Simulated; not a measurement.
# NaNF6 (built on the sites of a database entry of NaSbF6): a soft mode frozen in

Which phase does NaNF6 (built on the sites of a database entry of NaSbF6) fall into along its unstable mode, and how much energy does it gain?

Main program and level: unnamed code; DFT PBEsol, scalar-relativistic, plane waves, PAW.

The structure was built from a prototype and need not be the compound's stable phase.

### 1. Starting point

The structure is cubic, space group Fm-3m (No. 225). The conventional cell has a = 7.777 Å, b = 7.777 Å, c = 7.777 Å, α = 90.00°, β = 90.00°, γ = 90.00°. Na has 6 F at 2.33 Å nearest. Nearest to N lie 6 F at 1.55 Å. Nearest to F lie 1 N at 1.55 Å and 1 Na at 2.33 Å. Farther neighbours and most contacts between anions are not listed.

Coordinates:

```cif
data_structure
_symmetry_space_group_name_H-M 'Fm-3m'
_symmetry_Int_Tables_number 225
_cell_length_a 7.7766
_cell_length_b 7.7766
_cell_length_c 7.7766
_cell_angle_alpha 90.000
_cell_angle_beta 90.000
_cell_angle_gamma 90.000
_cell_volume 470.30
loop_
_atom_site_label
_atom_site_type_symbol
_atom_site_symmetry_multiplicity
_atom_site_Wyckoff_symbol
_atom_site_fract_x
_atom_site_fract_y
_atom_site_fract_z
_atom_site_occupancy
Na1 Na 4 b 0.50000 0.00000 0.00000 1
N1 N 4 a 0.00000 0.00000 0.00000 1
F1 F 24 e 0.19986 0.00000 0.00000 1
```

### 2. The dispersion

The cell comes from relaxations at this level that are not shown. Stability and thermal properties need the whole zone. Linear response on a 2×2×2 q mesh gives force constants as far as a supercell of that size would, and the tensors from the zone-centre run are typed in so that the long-range dipole term is interpolated apart.

The input, input.yaml:

```yaml
crystal:
  lattice:
    - [0.0, 3.8883187031, 3.8883187031]
    - [3.8883187031, 0.0, 3.8883187031]
    - [3.8883187031, 3.8883187031, 0.0]
  atoms:
    - { symbol: Na, position: [0.5, 0.5, 0.5] }
    - { symbol: "N", position: [0.0, 0.0, 0.0] }
    - { symbol: F, position: [0.8001369953, 0.1998630047, 0.1998630047] }
    - { symbol: F, position: [0.1998630047, 0.8001369953, 0.1998630047] }
    - { symbol: F, position: [0.1998630047, 0.8001369953, 0.8001369953] }
    - { symbol: F, position: [0.8001369953, 0.1998630047, 0.8001369953] }
    - { symbol: F, position: [0.1998630047, 0.1998630047, 0.8001369953] }
    - { symbol: F, position: [0.8001369953, 0.8001369953, 0.1998630047] }
kpoints:
  mp_grid: { grid: [6, 6, 6] }
hamiltonian:
  xc: pbesol
scf:
  occupations: { method: fixed }
output:
  eigenvalues: true
phonons:
  method: dfpt
  qmesh: [2, 2, 2]
  temperatures: { t_max: 1000, t_step: 50 }
  qpath:
    path:
      - [[0.0, 0.0, 0.0], [0.5, 0.0, 0.5], [0.625, 0.25, 0.625]]
      - [[0.375, 0.375, 0.75], [0.0, 0.0, 0.0], [0.5, 0.5, 0.5], [0.5, 0.25, 0.75], [0.5, 0.0, 0.5]]
    npoints: 10
  non_analytic_term:
    high_frequency_dielectric_tensor: [[1.9293, 0.0, 0.0], [0.0, 1.9293, 0.0], [0.0, 0.0, 1.9293]]
    born_effective_charges:
      - { species: Na, tensor: [[1.2919, 0.0, 0.0], [0.0, 1.2919, 0.0], [0.0, 0.0, 1.2919]] }
      - { species: "N", tensor: [[3.3514, 0.0, 0.0], [0.0, 3.3514, 0.0], [0.0, 0.0, 3.3514]] }
      - { species: F, tensor: [[-1.6037, 0.0, 0.0], [0.0, -0.359, 0.0], [0.0, 0.0, -0.359]] }
      - { species: F, tensor: [[-0.359, 0.0, 0.0], [0.0, -1.6037, 0.0], [0.0, 0.0, -0.359]] }
      - { species: F, tensor: [[-1.6037, 0.0, 0.0], [0.0, -0.359, 0.0], [0.0, 0.0, -0.359]] }
      - { species: F, tensor: [[-0.359, 0.0, 0.0], [0.0, -1.6037, 0.0], [0.0, 0.0, -0.359]] }
      - { species: F, tensor: [[-0.359, 0.0, 0.0], [0.0, -0.359, 0.0], [0.0, 0.0, -1.6037]] }
      - { species: F, tensor: [[-0.359, 0.0, 0.0], [0.0, -0.359, 0.0], [0.0, 0.0, -1.6037]] }
    source: "zone-centre run at this cell"
```

Run with:

```
> dft run input.yaml --threads 8 --pin off --max-ram 14336MiB --backend cpu --events-out ev --progress --plain --runs-dir out
```

Numbers of over 12 decimals in the logs are rounded to 6 here.

Output:

```text
Warning: phonons: the dynamical matrix that this run interpolates holds no multipole term above the dipole-dipole one, and a site of this crystal is no centre of inversion, so its interpolated transverse optical and acoustic branches and sound speeds can stay off near Gamma, and the density of states and the thermodynamics with them. What a run solves at a wave vector of phonons.qpoints, Gamma apart, where the deck admits one, is free of this, and under fd what a larger phonons.supercell samples
Engine: dft, aarch64-unknown-linux-gnu
Pseudopotentials: kind: paw
Pseudopotential: Na, paw, valence charge 9, recommended cutoff 420 eV (normal), Na.paw
Pseudopotential: N, paw, valence charge 5, recommended cutoff 420 eV (normal), N.paw
Pseudopotential: F, paw, valence charge 7, recommended cutoff 420 eV (normal), F.paw
Functional definition: PBEsol
  exchange = pbesol_x
  correlation = pbesol_c
Crystal: 8 atoms, lattice volume = 117.575 Å³
Basis set: ecut = 420 eV, 2277 PW (Γ), exchange–correlation on 80×80×80 points (8 copies of the dense FFT grid, shifted against one another)
Bands: 36, of which v1, the nominal top of the filled ones, is band 28 counted from 1 (27 counted from 0)
Symmetry: 48 space group operations
k-points: 16 of 216
Non-local potential: Na, projectors of the file, l = 0: 3, l = 1: 2, l = 2: 1
Non-local potential: N, projectors of the file, l = 0: 2, l = 1: 2, l = 2: 1
Non-local potential: F, projectors of the file, l = 0: 2, l = 1: 2, l = 2: 1
PAW form: soft (Blöchl's): semilocal exchange-correlation on the pseudo side does not see the compensation charge
PAW frozen core: Na, regenerated for the run's functional, and the local potential with it (the file was generated under x = pbe(κ = 0.804, μ = 0.219515), c = pbe(β = 0.066725))
PAW frozen core: N, regenerated for the run's functional, and the local potential with it (the file was generated under x = pbe(κ = 0.804, μ = 0.219515), c = pbe(β = 0.066725))
PAW frozen core: F, regenerated for the run's functional, and the local potential with it (the file was generated under x = pbe(κ = 0.804, μ = 0.219515), c = pbe(β = 0.066725))
PAW one-centre angular grid: Na, 110 points (default); XC on 64 Gauss nodes
PAW one-centre angular grid: N, 110 points (default); XC on 64 Gauss nodes
PAW one-centre angular grid: F, 110 points (default); XC on 64 Gauss nodes
Initial density: superposition of atomic densities (neutral atoms: chi_scale 0, normalization atom), corrected by the library's trained network
Initial wavefunctions: pseudopotential atomic-orbital guess
Functional: x = pbesol(κ = 0.804, μ = 0.123457), c = pbesol(β = 0.046)
SCF iter   1: F=—  HF=-6645.604632 eV  |F-HF|=—  |Δ(HF+E_count)|=         —  Δρ=9.05e-3  dr2=3.63e-2  ethr=1.77e-3  ⟨swp⟩=4.0  Hψ=2115  notcnv=0  defer=65
preconditioner: auto → Resta (q_TF=auto, 2.411 Å⁻¹)  ε∞=3.1  [insulator: Δε(μ)=1.841 eV  Ē_g=17.308 eV  n_scr=26 (ndim 8)  ℏωp=25.2 eV  f_vac=0.362  ε∞_Penn≈3.1]
SCF iter   2: F=—  HF=-6645.595304 eV  |F-HF|=—  |Δ(HF+E_count)|=   9.33e-3  Δρ=3.16e-3  dr2=4.33e-3  ethr=6.48e-5  ⟨swp⟩=2.8  Hψ=1147  notcnv=0  defer=91
SCF iter   3: F=—  HF=-6645.595511 eV  |F-HF|=—  |Δ(HF+E_count)|=   2.07e-4  Δρ=1.12e-3  dr2=1.48e-3  ethr=7.73e-6  ⟨swp⟩=3.0  Hψ=860  notcnv=0  defer=92
SCF iter   4: F=—  HF=-6645.595348 eV  |F-HF|=—  |Δ(HF+E_count)|=   1.64e-4  Δρ=4.71e-4  dr2=1.77e-4  ethr=2.65e-6  ⟨swp⟩=2.2  Hψ=779  notcnv=0  defer=92
SCF iter   5: F=—  HF=-6645.595428 eV  |F-HF|=—  |Δ(HF+E_count)|=   7.99e-5  Δρ=8.40e-5  dr2=1.55e-5  ethr=3.16e-7  ⟨swp⟩=2.2  Hψ=750  notcnv=0  defer=64
SCF iter   6: F=—  HF=-6645.595444 eV  |F-HF|=—  |Δ(HF+E_count)|=   1.69e-5  Δρ=2.08e-5  dr2=1.18e-6  ethr=2.77e-8  ⟨swp⟩=2.1  Hψ=664  notcnv=0  defer=64
SCF iter   7: F=—  HF=-6645.595447 eV  |F-HF|=—  |Δ(HF+E_count)|=   2.23e-6  Δρ=5.30e-6  dr2=4.10e-8  ethr=2.11e-9  ⟨swp⟩=2.2  Hψ=730  notcnv=0  defer=61
SCF iter   8: F=—  HF=-6645.595447 eV  |F-HF|=—  |Δ(HF+E_count)|=   3.95e-8  Δρ=3.38e-6  dr2=5.34e-9  ethr=7.32e-11  ⟨swp⟩=2.0  Hψ=922  notcnv=0  defer=61
SCF iter   9: F=—  HF=-6645.595447 eV  |F-HF|=—  |Δ(HF+E_count)|=  4.18e-11  Δρ=4.42e-7  dr2=1.04e-10  ethr=9.54e-12  ⟨swp⟩=2.0  Hψ=847  notcnv=0  defer=61
SCF iter  10: F=—  HF=-6645.595447 eV  |F-HF|=—  |Δ(HF+E_count)|=  3.27e-10  Δρ=1.35e-7  dr2=1.26e-11  ethr=1.00e-12  ⟨swp⟩=10.9  Hψ=3068  notcnv=0
SCF iter  11: F=-6645.595447 eV  HF=-6645.595447 eV  |F-HF|=3.64e-12  |Δ(HF+E_count)|=  1.18e-11  Δρ=3.42e-8  dr2=6.60e-13  ethr=1.00e-12  ⟨swp⟩=5.0  Hψ=2180  notcnv=0
SCF 1 converged in 11 iterations: F = -6645.595447 eV  dr2 = 6.60e-13
  greatest PAW one-centre occupation: 0.999 electrons in one spin orbital (limit 2), on the Na atom at site 0 (counted from 0), in its partial waves of l = 0
NSCF: frozen V_eff on 16 k-points
NSCF: frozen V_eff on 46 k-points
DFPT response loops at q = (0, 0, 0) (fractional): preconditioner auto → none (the input reference at scf.mixing.eps_inf says where Resta's filter doesn't serve); β = 0.50; Broyden in place of MSR1
NSCF: frozen V_eff on 224 k-points
DFPT response loops at q = (0, 0, -0.5) (fractional): mixed as the last ones told, above
NSCF: frozen V_eff on 136 k-points
DFPT response loops at q = (0, -0.5, -0.5) (fractional): mixed as the last ones told, above
SCF converged after 11 iterations
Free energy (F): -6645.595447 eV
Harris-Foulkes:  -6645.595447 eV  (|F-HF|=3.64e-12)
Internal energy: -6645.595447 eV  (E = F + TS)
E sigma→0 (E₀):  -6645.595447 eV
Fermi energy:    -1.940786 eV
--- Per-component energies (eV) ---
  E_band       = -696.487539
  E_kinetic    = 1469.489033
  E_local      = -6559.243581  (includes V_loc(G=0)·N_el)
  E_nonlocal   = 603.261616
  E_hartree    = 2480.011970
  E_xc         = -562.385828
  E_vxc        = -724.345231  (∫ρ·V_xc dr)
  E_paw        = -1531.882022  (= ΣΔE_a)
  E_vpaw       = -445.685836  (= ΣTr[D̂ρ^β])
  E_aug_tail   = 0.012567  (compensation charges beyond the density's cutoff)
  E_ewald      = -2545.196648
  E_core_change = 0.337448  (= ΣΔE_core)
  E_smearing   = -0.000000  (= −TS)
  E_closure    = 0.000000  (closes the sum)
  Σ components = -6645.595447   (vs F -6645.595447, Δ=0.00e0)
--- Band table (eV; the first three rows and the last of 16) ---
  k-point 0: bands = [... 24 lower, -2.9917, -1.9408, -1.9408, -1.9408, -0.0626, 3.6983, 3.6983, 3.6983, ... 4 higher]
  k-point 1: bands = [... 24 lower, -2.9760, -1.9739, -1.9739, -1.9596, 0.0698, 3.6039, 3.7580, 3.7580, ... 4 higher]
  k-point 2: bands = [... 24 lower, -2.9431, -2.0373, -2.0373, -1.9988, 0.3337, 3.4077, 3.8760, 3.8760, ... 4 higher]
  k-point 15: bands = [... 24 lower, -3.0694, -2.1779, -2.1149, -1.9991, 0.5453, 3.7505, 3.8463, 3.8951, ... 4 higher]
--- Phonons (Γ-DFPT): 4 representative perturbations + reference (Σ response iterations 16) ---
  ASR residual: 2.456e-4 → 0.000e0 eV/Å²; symmetrization residual: 2.911e-6 eV/Å²
  ASR residual per site (eV/Å²): 2.46e-4 6.24e-5 7.18e-5 7.18e-5 7.18e-5 7.18e-5 7.18e-5 7.18e-5
  Γ frequencies (cm⁻¹): -69.87 -69.87 -69.87 0.00 0.00 0.00 105.37 105.37 105.37 308.18 308.18 308.18 322.01 322.01 346.72 346.72 346.72 465.17 465.17 465.17 617.17 691.24 691.24 691.24
--- Phonons (arbitrary-q DFPT): 3 irreducible q on the 2×2×2 mesh ---
  q = [0.0000, 0.0000, 0.0000] (star 1, of the zone-centre solve; hermiticity 3.19e-7, symmetrization 1.02e-13): -69.87 -69.87 -69.87 0.00 0.00 0.00 105.37 105.37 105.37 308.18 308.18 308.18 322.01 322.01 346.72 346.72 346.72 465.17 465.17 465.17 617.17 691.24 691.24 691.24
  q = [0.0000, 0.0000, -0.5000] (star 4, 4 solved perturbations in 316 linear systems a pass and spin channel, the states on 112 of 216 k-point pairs; hermiticity 2.71e-7, symmetrization 1.20e-13): -69.44 -69.44 -67.47 42.05 42.05 77.74 127.46 127.46 173.79 307.56 308.68 308.68 319.96 319.96 338.00 338.00 461.29 464.39 464.39 464.80 618.05 676.25 676.25 781.42
  q = [0.0000, -0.5000, -0.5000] (star 3, 9 solved perturbations in 366 linear systems a pass and spin channel, the states on 68 of 216 k-point pairs; hermiticity 4.94e-7, symmetrization 3.32e-13): -69.64 -63.81 -63.81 -15.10 -10.09 -10.09 112.15 112.15 122.60 308.62 308.95 308.95 319.17 368.38 368.38 388.23 403.41 463.67 463.67 465.38 616.45 696.61 696.61 715.88
  sum rule: each row above includes the acoustic sum rule's correction from the zone centre's row sums; it moved no ω² by more than (1.70 cm⁻¹)²
  mesh force constants: q→R imaginary residual 2.45e-17; ASR residual 2.456e-4 → 0.000e0 eV/Å²; symmetrization residual 2.132e-14 eV/Å²
  interpolated dispersion: 63 rows × 24 modes
  density of states and harmonic sums: on the 14×14×14 q-mesh, interpolated from the force constants of a 2×2×2 supercell (with the dipole–dipole term of supplied tensors)
  largest difference from the sums on the solved wave vectors: F 4.06e-1 eV, S 5.30e-4 and C_V 1.23e-4 eV/K
  zero-point energy: 0.457766 eV/cell   skipped modes (ω ≤ 0): 331, of them read as no rigid motion or as one in doubt: 328 (3.069e0 modes/cell left out, lowest -69.87 cm⁻¹)   left out of the sums: 1.28e-1 of the cell's modes: C_V's classical limit lies that fraction below 3 k_B per atom; for a crystal, a wire or a layer, F and S can be off by more, and a phonons.interpolated_qmesh denser along its periods is the remedy for the sampling
```

It took 60 s on 8 threads of Arm Neoverse V2, shared host; peak memory 1.4 GiB; 7.4 min of CPU time.

Numbers from this step:

```yaml
gap_on_the_k_mesh: 1.878 eV
volume_per_atom: 14.70 Å³
sum_rule_residual_before_enforcement: 2.46e-4 eV/Å²
lowest_frequency_on_the_path: -69.87 cm⁻¹
point_group: m-3m
highest_frequency_on_the_path_or_at_a_solved_wavevector: 783.5 cm⁻¹
highest_optical_mode_at_the_zone_centre_no_lo_to_term: 691.2 cm⁻¹
lowest_optical_zone_centre_mode: -69.87 cm⁻¹
lowest_mode_on_the_q_mesh_acoustic_modes_at_gamma_apart: -69.87 cm⁻¹
```

Frequencies (cm⁻¹) solved at each irreducible wavevector; negative means imaginary. Frequencies by wavevector, by row:

| q in reciprocal lattice units | star | mode 1 | mode 2 | mode 3 | mode 4 | mode 22 | mode 23 | mode 24 |
| --- | --- | --- | --- | --- | --- | --- | --- | --- |
| 0 0 0 | 1 | -69.9 | -69.9 | -69.9 | 0 | 691.2 | 691.2 | 691.2 |
| 0 0 -0.5 | 4 | -69.4 | -69.4 | -67.5 | 42 | 676.2 | 676.2 | 781.4 |
| 0 -0.5 -0.5 | 3 | -69.6 | -63.8 | -63.8 | -15.1 | 696.6 | 696.6 | 715.9 |

Interpolated from a 2×2×2 q mesh, with the LO-TO term (at Γ the limit along the path; where Γ stands inside the path, tables give the limit on arrival). Phonon branches along the path, in cm⁻¹:

| point | branch 1 | branch 2 | branch 3 | branch 4 | branch 21 | branch 22 | branch 23 | branch 24 |
| --- | --- | --- | --- | --- | --- | --- | --- | --- |
| Γ | -70 | -70 | -70 | 0 | 617 | 691 | 691 | 784 |
| halfway | -70 | -68 | -68 | 5 | 617 | 695 | 695 | 751 |
| X | -70 | -64 | -64 | -15 | 616 | 697 | 697 | 716 |
| halfway | -70 | -64 | -64 | -12 | 616 | 694 | 702 | 714 |
| U | -69 | -66 | -65 | 2 | 617 | 686 | 709 | 716 |
| jump to K | -69 | -66 | -65 | 2 | 617 | 686 | 709 | 716 |
| halfway | -69 | -69 | -68 | 9 | 618 | 677 | 697 | 768 |
| Γ | -70 | -70 | -70 | 0 | 617 | 691 | 691 | 784 |
| halfway | -70 | -70 | -69 | 33 | 618 | 684 | 684 | 782 |
| L | -69 | -69 | -68 | 42 | 618 | 676 | 676 | 781 |
| halfway | -69 | -68 | -66 | 44 | 617 | 681 | 691 | 750 |
| W | -68 | -68 | -64 | 4 | 617 | 700 | 705 | 705 |
| halfway | -69 | -65 | -64 | -10 | 617 | 698 | 699 | 712 |
| X | -70 | -64 | -64 | -15 | 616 | 697 | 697 | 716 |

Symmetry leaves 3 wavevectors to solve. The lowest mode among them, the acoustic zeros apart, lies at Γ and is imaginary, 69.9i cm⁻¹, so the energy falls along it.

### 3. The mode frozen in, largest atomic shift 0 Å

The mode followed lies at Γ with frequency 69.9i cm⁻¹ and is 3-fold degenerate, the softest among the wavevectors solved. At small amplitude the distorted cell has space group no. 87 by a symmetry search on the positions. The undistorted cell that holds it gives the zero of energy on the same k mesh.

input.yaml, the sections that differ from step 2:

```yaml
scf:
  occupations: { method: gaussian, width: 0.02 }
output:
  forces: true
  stress: true
  eigenvalues: true
# crystal, kpoints, hamiltonian: as in step 2
# phonons: removed
```

Output:

```text
[...]
Crystal: 8 atoms, lattice volume = 117.575 Å³
Basis set: ecut = 420 eV, 2277 PW (Γ), exchange–correlation on 80×80×80 points (8 copies of the dense FFT grid, shifted against one another)
Bands: 36, of which v1, the nominal top of the filled ones, is band 28 counted from 1 (27 counted from 0)
Symmetry: 48 space group operations
[...]
k-points: 16 of 216
[...]
k-point 0: bands = [... 24 lower, -2.9917, -1.9407, -1.9407, -1.9407, -0.0626, 3.6984, 3.6984, 3.6984, ... 1 higher]
  k-point 1: bands = [... 24 lower, -2.9760, -1.9739, -1.9739, -1.9596, 0.0699, 3.6039, 3.7581, 3.7581, ... 1 higher]
  k-point 2: bands = [... 24 lower, -2.9430, -2.0373, -2.0373, -1.9988, 0.3338, 3.4077, 3.8761, 3.8761, ... 1 higher]
  k-point 15: bands = [... 24 lower, -3.0694, -2.1779, -2.1149, -1.9991, 0.5454, 3.7506, 3.8463, 3.8951, ... 1 higher]
[key lines of the parts left out:]
SCF converged after 7 iterations
Free energy (F): -6645.595447 eV
Fermi energy:    -1.001548 eV
P = ⅓ Tr σ = 0.0066 GPa (0.066 kbar)
```

Wall time 0.68 s (8 threads); peak memory 0.49 GiB.

This step gave:

- pressure: 0.006614 GPa
- energy from the undistorted cell: 0 meV/atom

At this level the gap is 1.88 eV on the k-mesh of the self-consistent run, which can miss the band edges.

### 4. The mode frozen in, largest atomic shift 0.32 Å

The atoms are moved along the unstable eigenvector, the largest shift by 0.32 Å, with the cell fixed.

The input, input.yaml:

```yaml
crystal:
  lattice:
    - [0.0, 3.8883187031, 3.8883187031]
    - [3.8883187031, 0.0, 3.8883187031]
    - [3.8883187031, 3.8883187031, 0.0]
  atoms:
    - { symbol: Na, position: [0.5, 0.5, 0.5] }
    - { symbol: "N", position: [0.0, 0.0, 0.0] }
    - { symbol: F, position: [0.8412858857, 0.2410118951, 0.1587141143] }
    - { symbol: F, position: [0.1998630047, 0.8001369953, 0.1998630047] }
    - { symbol: F, position: [0.1587141143, 0.7589881049, 0.8412858857] }
    - { symbol: F, position: [0.8001369953, 0.1998630047, 0.8001369953] }
    - { symbol: F, position: [0.2410118951, 0.1587141143, 0.7589881049] }
    - { symbol: F, position: [0.7589881049, 0.8412858857, 0.2410118951] }
kpoints:
  mp_grid: { grid: [6, 6, 6] }
hamiltonian:
  xc: pbesol
scf:
  occupations: { method: gaussian, width: 0.02 }
output:
  forces: true
  stress: true
  eigenvalues: true
  write_density: true
  write_potential: true
  elf: true
  volumetric_format: npy
```

Output:

```text
[...]
Crystal: 8 atoms, lattice volume = 117.575 Å³
Basis set: ecut = 420 eV, 2277 PW (Γ), exchange–correlation on 80×80×80 points (8 copies of the dense FFT grid, shifted against one another)
Bands: 36, of which v1, the nominal top of the filled ones, is band 28 counted from 1 (27 counted from 0)
Symmetry: 8 space group operations
[...]
k-points: 36 of 216
[...]
k-point 0: bands = [... 24 lower, -2.9746, -2.1212, -2.0238, -2.0238, -0.3371, 3.2348, 3.2348, 3.6864, ... 4 higher]
  k-point 1: bands = [... 24 lower, -2.9771, -2.1181, -2.0542, -2.0449, -0.2217, 3.1983, 3.2730, 3.6979, ... 4 higher]
  k-point 2: bands = [... 24 lower, -2.9621, -2.1316, -2.1012, -2.0852, 0.0024, 3.0861, 3.3510, 3.7570, ... 4 higher]
  k-point 35: bands = [... 24 lower, -2.9635, -2.2348, -2.2348, -2.1039, 0.1844, 3.3312, 3.3312, 3.8827, ... 4 higher]
[key lines of the parts left out:]
SCF converged after 8 iterations
Free energy (F): -6645.618933 eV
Fermi energy:    -1.180320 eV
P = ⅓ Tr σ = -2.1627 GPa (-21.627 kbar)
```

The job ended after 1.6 s (8 threads; peak memory 0.56 GiB; 11 s of CPU time).

This step gave:

* pressure: -2.163 GPa
* gap on the k-mesh: 1.687 eV
* energy from the undistorted cell: -2.936 meV/atom

The energy, extrapolated to zero smearing, is -2.94 meV/atom against the undistorted cell.

The run ends at a pressure of -2.16 GPa, with forces up to 0.53 eV/Å.

### 5. Energy along the mode, all amplitudes (two of the runs are shown above)

An imaginary frequency means negative curvature, so the energy should fall and then rise again as anharmonic terms take over.

This step gave:

```
depth at the lowest point sampled  : 2.936 meV/atom
largest atomic shift at that point : 0.32 Å
```

The energy from the parent by largest atomic shift:

| largest atomic shift (Å) | energy from the parent (meV/atom) |
| --- | --- |
| 0.000 | 0 |
| 0.040 | -0.135 |
| 0.080 | -0.52 |
| 0.140 | -1.44 |
| 0.220 | -2.77 |
| 0.320 | -2.94 |
| 0.450 | 3.74 |
| 0.600 | 28.4 |

Displacement at unit largest shift by atom:

| atom | x (Å) | y (Å) | z (Å) | size |
| --- | --- | --- | --- | --- |
| Na1 | 0.00 | 0.00 | 0.00 | 0.00 |
| N2 | 0.00 | 0.00 | 0.00 | 0.00 |
| F3 | 0.00 | 0.00 | 1.00 | 1.00 |
| F4 | 0.00 | 0.00 | 0.00 | 0.00 |
| F5 | 0.00 | 0.00 | -1.00 | 1.00 |
| F6 | 0.00 | 0.00 | 0.00 | 0.00 |
| F7 | -1.00 | 0.00 | 0.00 | 1.00 |
| F8 | 1.00 | 0.00 | 0.00 | 1.00 |

The lowest of the steps tried is at 0.32 Å, 2.94 meV/atom below the parent; the bottom of the well need not coincide with a step.

[end of part 1 of 3]

[Logs are printed without paths, hosts, clocks, repeated set-up lines and the standing remarks that a program may print on its own settings, such as how far it seeks lower states.]

[Hosts, paths, dates, database ids (printed as entryN), source tags and the programs' standing remarks are cut or masked in the printed files.]
